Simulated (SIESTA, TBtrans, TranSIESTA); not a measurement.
# two W(110) faces with their outer planes 2.6 Å apart: electron transport, first of a series, part 4 of 4

Aim: the trend of the conductance over a series that starts from two W(110) faces with their outer planes 2.6 Å apart. The current runs along the third cell vector; the first and last atoms are layers of the leads.

SIESTA 5.4.2, TranSIESTA 5.4.2 and TBtrans 5.4.2; PBE, numerical atomic orbitals (DZP), PseudoDojo norm-conserving files converted to PSML; Green functions with half-infinite leads (the session's first sound run).

So far, conductance (G₀): step 4 (T(E) at 0 V, case gap 2.6 Å) 0.647; step 6 (another cell, case gap 3.1 Å) 0.342; step 8 (another cell, case gap 3.6 Å) 0.186; step 10 (another cell, case gap 4.1 Å) 0.137; step 12 (another cell, case gap 4.6 Å) 0.123.

### 13. Self-consistent junction, 0 V, case gap 5.2 Å

This step: PBE, numerical atomic orbitals (DZP), PseudoDojo norm-conserving files converted to PSML; open system by non-equilibrium Green functions (TranSIESTA 5.4.2).

Changed here: gap 5.2 Å.

Contents of DEV.fdf:

```
SystemLabel DEV
NumberOfAtoms 12
NumberOfSpecies 1
%block ChemicalSpeciesLabel
  1 74 W
%endblock ChemicalSpeciesLabel
LatticeConstant 1.0 Ang
%block LatticeVectors
  3.180000 0.000000 0.000000
  1.590000 2.248600 0.000000
  0.000000 0.000000 29.934595
%endblock LatticeVectors
AtomicCoordinatesFormat Ang
%block AtomicCoordinatesAndAtomicSpecies
  0.000000 0.000000 1.124300 1
  1.590000 0.000000 3.372899 1
  0.000000 0.000000 5.621499 1
  1.590000 0.000000 7.870098 1
  0.000000 0.000000 10.118698 1
  1.590000 0.000000 12.367298 1
  0.000000 0.000000 17.567298 1
  1.590000 0.000000 19.815897 1
  0.000000 0.000000 22.064497 1
  1.590000 0.000000 24.313096 1
  0.000000 0.000000 26.561696 1
  1.590000 0.000000 28.810295 1
%endblock AtomicCoordinatesAndAtomicSpecies
XC.Functional GGA
XC.Authors PBE
PAO.BasisSize DZP
PAO.EnergyShift 0.01 Ry
PAO.SplitNorm 0.15
Mesh.Cutoff 300 Ry
ElectronicTemperature 300 K
Spin non-polarized
MaxSCFIterations 200
SCF.MustConverge true
SCF.DM.Tolerance 0.002
SCF.H.Tolerance 0.03 eV
TS.SCF.DM.Tolerance 0.0001
TS.SCF.H.Tolerance 2.205e-04 Ry
SCF.Mixer.Method Pulay
SCF.Mixer.Weight 0.05
SCF.Mixer.History 10
WriteMullikenPop 1
%block kgrid.MonkhorstPack
  8 0 0 0.0
  0 10 0 0.0
  0 0 2 0.0
%endblock kgrid.MonkhorstPack
%block TS.Elecs
  Left
  Right
%endblock TS.Elecs
%block TS.Elec.Left
  HS ELEC.TSHS
  DM-init bulk
  chemical-potential Left
  semi-inf-direction -A3
  electrode-position 1
  bulk true
  Eta 0.0001 eV
  Out-of-core true
  tbt.Out-of-core false
%endblock TS.Elec.Left
%block TS.Elec.Right
  HS ELEC.TSHS
  DM-init bulk
  chemical-potential Right
  semi-inf-direction +A3
  electrode-position end -1
  bulk true
  Eta 0.0001 eV
  Out-of-core true
  tbt.Out-of-core false
%endblock TS.Elec.Right
%block TS.ChemPots
  Left
  Right
%endblock TS.ChemPots
%block TS.ChemPot.Left
  mu V/2
  contour.eq
    begin
      C-Left
      T-Left
    end
%endblock TS.ChemPot.Left
%block TS.Contour.C-Left
  part circle
  from -100.0 eV + V/2 to -10 kT + V/2
  points 40
  method g-legendre
%endblock TS.Contour.C-Left
%block TS.Contour.T-Left
  part tail
  from prev to inf
  points 10
  method g-fermi
%endblock TS.Contour.T-Left
%block TS.ChemPot.Right
  mu -V/2
  contour.eq
    begin
      C-Right
      T-Right
    end
%endblock TS.ChemPot.Right
%block TS.Contour.C-Right
  part circle
  from -100.0 eV - V/2 to -10 kT - V/2
  points 40
  method g-legendre
%endblock TS.Contour.C-Right
%block TS.Contour.T-Right
  part tail
  from prev to inf
  points 10
  method g-fermi
%endblock TS.Contour.T-Right
TS.Elecs.Neglect.Principal true
TS.Contours.Eq.Pole 2.5 eV
%block TS.Contours.nEq
  neq
%endblock TS.Contours.nEq
%block TS.Contour.nEq.neq
  part line
  from -|V|/2 - 5 kT to |V|/2 + 5 kT
  delta 0.02 eV
  method mid-rule
%endblock TS.Contour.nEq.neq
Diag.ParallelOverK true
SaveElectrostaticPotential true
DM.UseSaveDM true
SolutionMethod transiesta
TS.Voltage 0 eV
TS.SCF.dQ.Converge false
TS.Contours.nEq.Eta 0.005 eV
```

Run with:

```
OMP_NUM_THREADS=1 mpirun -n 4 siesta DEV.fdf > s5.scf0.out
```

Output:

```text
[...]
initatomlists: Number of atoms, orbitals, and projectors:     12   228   384
siesta: k-grid: Number of k-points = 93
ts: Voltage                                         =    0.0000 Volts
Attempting to read DM, EDM from TSDE file... Failed...
Attempting to read DM from file... Failed...
InitMesh: MESH = 32 x 30 x 324 = 311040
[...]
iscf     Eharris(eV)        E_KS(eV)     FreeEng(eV)     dDmax    Ef(eV) dHmax(eV)
[...]
ts-scf:   24   -31875.889611   -31875.982024   -31875.982024  0.001375 -3.813565  0.009533
[...]
ts-scf:   26   -31875.962670   -31875.972942   -31875.972942  0.000124 -3.813565  0.015472
ts-q:    54.868    54.821     1.156    54.821     1.156  0.798E-03
ts-scf:   27   -31875.985487   -31875.979022   -31875.979022  0.000084 -3.813565  0.002391
[...]
SCF Convergence by DM+H criterion
max |DM_out - DM_in|         :     0.0000838717
max |H_out - H_in|      (eV) :     0.0023905308
     Q(TS) - Q(dev)          :     0.0007976500
SCF cycle converged after 27 iterations
Total charge                  [Q]  :    168.00080
Excess charge                [dQ]  :  7.97650E-04
siesta:         Total =  -24755.592637
siesta:         Fermi =      -3.813565
Job completed
```

Wall time 2.3 min (4 MPI ranks of Intel Xeon Platinum 8375C at 2.90GHz (Ice Lake), shared host); peak memory 0.97 GiB.

The open region is not held to a fixed charge; it ends 8.0e-4 electron over neutrality, which is small.

### 14. T(E) at 0 V, case gap 5.2 Å

This step: PBE, numerical atomic orbitals (DZP), PseudoDojo norm-conserving files converted to PSML; open system by non-equilibrium Green functions (TBtrans 5.4.2).

Contents of TBT.fdf:

```
TS.Voltage 0 eV
%block TBT.k
  16 0 0 0.0
  0 18 0 0.0
  0 0 1 0.0
%endblock TBT.k
%block TBT.Contour.line
  from -1.02 eV to 1.02 eV
  delta 0.04 eV
  method mid-rule
%endblock TBT.Contour.line
TBT.T.Bulk true
TBT.DOS.Gf true
TBT.T.Eig 0
TBT.Elecs.Eta 0.0001 eV
%include DEV.fdf
```

Run with:

```
OMP_NUM_THREADS=1 mpirun -n 4 tbtrans TBT.fdf > s5.tbt0.out
```

Output:

```text
[set-up: chosen lines alone; mixer, timer, moment and ruler lines and repeats of a warning are left out throughout]
                           *  WELCOME TO TBtrans  *
reinit: Reading from file TBT.fdf
reinit: System Label: DEV
tbt: Number of transport k-points = 146
tbt: Electronic temperature (reference)             =  300.0000 K
tbt: No applied bias
tbt:           >> Electrodes <<
tbt: >> Left
tbt:   Chemical shift                               =    0.000000 eV
tbt:   Electronic temperature                       =  300.000000 K
[...]
tbt:   Chemical shift                               =    0.000000 eV
tbt:   Electronic temperature                       =  300.000000 K
tbt:   Electrode self-energy imaginary Eta          =  0.1000E-03 eV
ts:              >> TBtrans contour <<
 Left principal cell is perfect!
 Right principal cell is perfect!
Region (4): [A]-device
  [ 5 -- 8 ]
  [ 1 -- 4 ]
  [ 5 -- 6 ]
  [ 9 -- 12 ]
  [ 7 -- 8 ]
Region (4): [TRI] device region
tbt: [memory] sum of electrode and sparse: 8.053 MB
tbt: Estimated file size of DEV.TBT.nc: 6.571 MB
[...]
Currents (ensure entire Fermi function window):
Left -> Right, V [V] / I [A]:  0.00000     V /  0.00000     A
Left -> Right, V [V] / P [W]:  0.00000     V /  0.00000     W
```

Elapsed: 54 s, on 4 MPI ranks; peak memory 0.21 GiB.

One spin. The transmission by energy, zero at the Fermi level:

| energy (eV) | transmission |
| --- | --- |
| -1.000 | 0.0321 |
| -0.960 | 0.0402 |
| -0.880 | 0.0576 |
| -0.840 | 0.0515 |
| -0.800 | 0.0537 |
| -0.720 | 0.0572 |
| -0.680 | 0.0596 |
| -0.640 | 0.0694 |
| -0.560 | 0.0813 |
| -0.520 | 0.0982 |
| -0.440 | 0.0785 |
| -0.400 | 0.0712 |
| -0.360 | 0.0750 |
| -0.280 | 0.0838 |
| -0.240 | 0.0872 |
| -0.200 | 0.0911 |
| -0.120 | 0.102 |
| -0.080 | 0.110 |
| -0.040 | 0.123 |
| 0.000 | 0.119 |
| 0.040 | 0.124 |
| 0.080 | 0.128 |
| 0.120 | 0.123 |
| 0.200 | 0.102 |
| 0.240 | 0.0859 |
| 0.280 | 0.0931 |
| 0.360 | 0.0844 |
| 0.400 | 0.0926 |
| 0.440 | 0.108 |
| 0.520 | 0.106 |
| 0.560 | 0.104 |
| 0.640 | 0.0793 |
| 0.680 | 0.0799 |
| 0.720 | 0.0836 |
| 0.800 | 0.0601 |
| 0.840 | 0.0646 |
| 0.880 | 0.0720 |
| 0.920 | 0.0888 |
| 0.960 | 0.0852 |
| 1.000 | 0.0770 |

The conductance is 0.121 G0, 0.19 times that of the case gap 2.6 Å. Per area that is a resistance of 0.00765 Ω µm², or 6.62 fΩ m² once the contact resistance of the lead's 0.8964 channels (thermal mean) is taken off.

### 15. Side by side

Results by setting:

```
     case  conductance (G₀)
gap 2.6 Å            0.6469
gap 3.1 Å            0.3422
gap 3.6 Å            0.1855
gap 4.1 Å            0.1372
gap 4.6 Å            0.1235
gap 5.2 Å            0.1206
```

The runs together. Transmission against energy, zero at the Fermi level:

| energy (eV) | gap 2.6 Å | gap 3.1 Å | gap 3.6 Å | gap 4.1 Å | gap 4.6 Å | gap 5.2 Å |
| --- | --- | --- | --- | --- | --- | --- |
| -1.000 | 0.679 | 0.400 | 0.262 | 0.174 | 0.106 | 0.0321 |
| -0.920 | 0.697 | 0.415 | 0.262 | 0.169 | 0.124 | 0.0557 |
| -0.880 | 0.708 | 0.417 | 0.244 | 0.162 | 0.120 | 0.0576 |
| -0.800 | 0.680 | 0.396 | 0.223 | 0.155 | 0.121 | 0.0537 |
| -0.680 | 0.638 | 0.371 | 0.211 | 0.151 | 0.123 | 0.0596 |
| -0.600 | 0.609 | 0.341 | 0.183 | 0.129 | 0.109 | 0.0771 |
| -0.520 | 0.575 | 0.323 | 0.171 | 0.109 | 0.115 | 0.0982 |
| -0.400 | 0.549 | 0.308 | 0.165 | 0.115 | 0.0981 | 0.0712 |
| -0.280 | 0.548 | 0.312 | 0.179 | 0.107 | 0.103 | 0.0838 |
| -0.200 | 0.576 | 0.320 | 0.174 | 0.115 | 0.105 | 0.0911 |
| -0.120 | 0.609 | 0.349 | 0.185 | 0.127 | 0.107 | 0.102 |
| 0.000 | 0.640 | 0.339 | 0.185 | 0.138 | 0.122 | 0.119 |
| 0.120 | 0.695 | 0.354 | 0.199 | 0.155 | 0.148 | 0.123 |
| 0.200 | 0.725 | 0.359 | 0.209 | 0.171 | 0.178 | 0.102 |
| 0.280 | 0.735 | 0.376 | 0.233 | 0.204 | 0.210 | 0.0931 |
| 0.400 | 0.885 | 0.447 | 0.279 | 0.259 | 0.222 | 0.0926 |
| 0.520 | 0.953 | 0.457 | 0.306 | 0.273 | 0.228 | 0.106 |
| 0.600 | 0.971 | 0.481 | 0.322 | 0.280 | 0.234 | 0.0911 |
| 0.680 | 0.988 | 0.513 | 0.343 | 0.318 | 0.249 | 0.0799 |
| 0.800 | 1.06 | 0.558 | 0.374 | 0.363 | 0.267 | 0.0601 |
| 0.920 | 1.12 | 0.570 | 0.402 | 0.376 | 0.255 | 0.0888 |
| 1.000 | 1.11 | 0.554 | 0.420 | 0.390 | 0.265 | 0.0770 |

### 16. Trend over the series

This step: conductance over a series of junctions (SIESTA post-processed).

The members are gathered to read the trend.

Conductance against gap:

```csv
gap (Å),"conductance (G0 = 2e²/h, a cell)"
2.60,0.647
3.10,0.342
3.60,0.186
4.10,0.137
4.60,0.123
5.20,0.121
```

### 17. Outcome

```yaml
conductance_gap_2p6_a: 0.647 G₀
conductance_gap_5p2_a: 0.121 G₀
```

In words: The conductance goes from 0.647 to 0.121 G0 as the gap goes from 2.6 to 5.2 Å, falling at every step. At the widest gap some transverse wave vectors still pass with T up to 0.99, so this is not plain tunnelling and no barrier height is read from it. In the case gap 2.6 Å the junction passes 72 % of what the lead's channels allow. The geometry stands as built, unrelaxed; at zero bias the first case bears forces up to 1.8 eV/Å on atoms away from the electrode layers. In the case gap 4.1 Å T(E) doesn't run one way near the Fermi level; it lies from 0.12 to 0.15 within 0.08 eV. The transverse mesh and the energy step were not refined, so the conductance is not shown to be converged. TranSIESTA warns that the electrodes have fewer than the 20 k-points along the current that it recommends. Spin-orbit coupling is left out. Of the session's 22 records, 8 are not shown: repeated electrode runs and relaxations, cycles of the same form as earlier ones, some side tests of settings, or summaries that rest on unsound runs.

[Logs are printed without paths, hosts, clocks, repeated set-up lines and the standing remarks that a program may print on its own settings, such as how far it seeks lower states.]

[Hosts, paths, dates, database ids (printed as entryN), source tags and the programs' standing remarks are cut or masked in the printed files.]

[The hand estimate by Mott's formula is printed only where it lies within 25 % of the full integral.]
